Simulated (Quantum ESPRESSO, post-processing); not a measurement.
# In2S2, 1 layer: a series in biaxial strain, part 8 of 8

Wanted: a table for In2S2, 1 layer against biaxial strain, and what can be fitted to it.

Quantum ESPRESSO 7.5; plane-wave DFT, PBE, GBRV ultrasoft pseudopotentials.

So far. Step 9 (Relaxing the ions, 3 %): The relaxation lowers the energy by 7 meV an atom.

## Step 11: Relaxation with pw.x, 4 % (continued)

Step by step:

```
step  energy less that of the first step (eV)  largest force (eV/Å)
   1                                   0.0000                0.5196
   2                                  -0.0179                0.3837
   3                                  -0.0299                0.2678
   4                                  -0.0369                0.1184
   5                                  -0.0382                0.1396
   6                                  -0.0398                0.1515
   7                                  -0.0422                0.1408
   8                                  -0.0447                0.0844
   9                                  -0.0452                0.0232
  10                                  -0.0453                0.0074
```

The atoms that moved most (Å):

```csv
atom,dx,dy,dz,length
S4,0.000,0.000,-0.087,0.087
S1,0.000,0.000,0.087,0.087
```

The relaxed structure:

```xyz
4
Lattice="4.0722 0.0000 0.0000 -2.0361 3.5266 0.0000 0.0000 0.0000 20.0126" Properties=species:S:1:pos:R:3
S     0.0000    2.3511    7.5027
In    0.0000    0.0000    8.5887
In    0.0000    0.0000   11.4238
S     0.0000    2.3511   12.5099
```

The relaxation lowers the energy by 11 meV an atom.

Read from the output:

* free energy: -4289.9546 eV
* Fermi energy: -1.111 eV

## Step 12: SCF with pw.x, 4 %

m8.scf.in reads:

```
&control
  prefix = 'm8.scf'
  outdir = './out'
  pseudo_dir = './pseudo'
  calculation = 'scf'
  tprnfor = .true.
/
&system
  ibrav = 0
  nat = 4
  ntyp = 2
  ecutwfc = 40
  ecutrho = 200
  occupations = 'smearing'
  smearing = 'fd'
  degauss = 0.002
  nbnd = 23
/
&electrons
  conv_thr = 1e-09
  mixing_beta = 0.4
  electron_maxstep = 120
  mixing_mode = 'plain'
/
ATOMIC_SPECIES
  S   32.0600  s_pbe_v1.4.uspp.F.UPF
  In  114.8180  in_pbe_v1.4.uspp.F.UPF
CELL_PARAMETERS angstrom
  4.07215405792000 0.00000000000000 0.00000000000000
  -2.03607702896000 3.52658886216000 0.00000000000000
  0.00000000000000 0.00000000000000 20.01255609800000
ATOMIC_POSITIONS crystal
  S   0.333333333300 0.666666666700 0.374897826900
  In  0.000000000000 0.000000000000 0.429166059000
  In  0.000000000000 0.000000000000 0.570833941000
  S   0.333333333300 0.666666666700 0.625102173100
K_POINTS automatic
  12 12 1 0 0 0
```

Command:

```
$ OMP_NUM_THREADS=1 mpirun -n 4 pw.x -nk 4 -in m8.scf.in > m8.scf.out
```

What it wrote:

```text
[banner, memory and clock lines left out]
Program PWSCF v.7.5 starts
[...]
Message from routine setup:
[...]
number of electrons       =        38.00
     number of Kohn-Sham states=           23
     kinetic-energy cutoff     =      40.0000  Ry
     charge density cutoff     =     200.0000  Ry
[...]
number of k points=    19  Fermi-Dirac smearing, width (Ry)=  0.0020
[...]
Dense  grid:    92727 G-vectors     FFT dimensions: (  36,  36, 180)
[...]
negative rho (up, down):  3.530E-04 0.000E+00
     Starting wfcs are   26 randomized atomic wfcs
[...]
negative rho (up, down):  1.785E-04 0.000E+00
[...]
estimated scf accuracy    <       3.80052347 Ry
[...]
negative rho (up, down):  1.371E-04 0.000E+00
[...]
estimated scf accuracy    <       0.05856808 Ry
[...]
negative rho (up, down):  1.317E-04 0.000E+00
[...]
estimated scf accuracy    <       0.01674514 Ry
[...]
negative rho (up, down):  2.022E-04 0.000E+00
[...]
estimated scf accuracy    <       0.00518043 Ry
[...]
negative rho (up, down):  1.566E-04 0.000E+00
[...]
estimated scf accuracy    <       0.00048425 Ry
[...]
negative rho (up, down):  1.497E-04 0.000E+00
[...]
estimated scf accuracy    <       0.00005303 Ry
[...]
negative rho (up, down):  1.403E-04 0.000E+00
[...]
estimated scf accuracy    <       0.00002084 Ry
[...]
negative rho (up, down):  1.373E-04 0.000E+00
[...]
estimated scf accuracy    <       0.00000211 Ry
[...]
negative rho (up, down):  1.360E-04 0.000E+00
[...]
estimated scf accuracy    <       0.00000047 Ry
[...]
negative rho (up, down):  1.355E-04 0.000E+00
[...]
estimated scf accuracy    <       0.00000012 Ry
[...]
negative rho (up, down):  1.354E-04 0.000E+00
[...]
estimated scf accuracy    <          1.6E-09 Ry
[...]
negative rho (up, down):  1.355E-04 0.000E+00
[...]
the Fermi energy is    -1.1101 ev
!    total energy              =    -315.29837409 Ry
     estimated scf accuracy    <          7.9E-10 Ry
     smearing contrib. (-TS)   =      -0.00000000 Ry
     internal energy E=F+TS    =    -315.29837409 Ry
[...]
one-electron contribution =   -1120.48446100 Ry
     hartree contribution      =     574.48184543 Ry
     xc contribution           =     -92.35721250 Ry
     ewald contribution        =     323.06145399 Ry
     convergence has been achieved in  12 iterations
     negative rho (up, down):  1.355E-04 0.000E+00
[...]
Total force =     0.000593     Total SCF correction =     0.000089
[...]
```

Run time: 32 s. Hardware: 4 MPI ranks of Intel Xeon Platinum 8259CL at 2.50GHz (Skylake/Cascade Lake), shared host; peak memory 0.73 GiB.

This step gave:

```
free energy                          : -4289.8529 eV
Fermi energy                         : -1.110 eV
valence top, on the run's zero       : -1.655 eV
conduction bottom, on the run's zero : -0.6395 eV
gap by band count                    : 1.015 eV
```

## Step 13: The series side by side

The series in one table, energies over the lowest:

```
biaxial strain  energy (eV)  gap along the path (eV)  upper vacuum level over the valence top of the mesh (eV)  lower vacuum level over that top (eV)
          -4 %       0.1114                      2.3                                                     6.619                                  6.619
          -3 %       0.0622                    2.157                                                     6.552                                  6.552
          -2 %       0.0277                    1.997                                                     6.488                                  6.488
          -1 %       0.0073                    1.833                                                     6.422                                  6.422
           0 %       0.0000                    1.667                                                     6.355                                  6.355
           1 %       0.0050                      1.5                                                     6.292                                  6.292
           2 %       0.0214                    1.333                                                     6.233                                  6.233
           3 %       0.0484                    1.171                                                     6.179                                  6.179
           4 %       0.0855                    1.015                                                     6.132                                  6.132
```

## Step 14: By hand

A parabola through the energies within ±2 % has E = 61.42 eV × ε² -0.150 eV × ε; for the curvature, over A = 13.277 Å² this is 61.42 × 1/13.277 × 16.02 = 74 N/m.

## Step 15: Summary of results

| Quantity | Value |
| --- | --- |
| C11 + C12 | 74 N/m |
| gap along the path, at -4 % and at 4 % | 2.30, 1.02 eV |
| upper vacuum level over the valence top of the mesh, at -4 % and at 4 % | 6.62, 6.13 eV |
| lower vacuum level over that top, at -4 % and at 4 % | 6.62, 6.13 eV |

What this shows: The series holds 9 members; C11 + C12: 74 N/m (PBE, GBRV ultrasoft). The energy is lowest near zero strain. From -4 % to 4 % the gap along the path falls from 2.30 to 1.02 eV. From -4 % to 4 % the upper vacuum level over the valence top of the mesh falls from 6.62 to 6.13 eV. From -4 % to 4 % the lower vacuum level over that top falls from 6.62 to 6.13 eV. Semilocal gaps are too small; the 1×1 cell can't ripple over many cells under compression as a free sheet would. No spin-orbit coupling.

[Logs are printed without paths, hosts, clocks, repeated set-up lines and the standing remarks that a program may print on its own settings, such as how far it seeks lower states.]

[Hosts, paths, dates, database ids (printed as entryN), source tags and the programs' standing remarks are cut or masked in the printed files.]

[Maps of the electrostatic potential energy from the unnamed code leave out the sawtooth potential of an applied field or a dipole correction, so their vacuum need not be flat; planar profiles and work functions include it.]
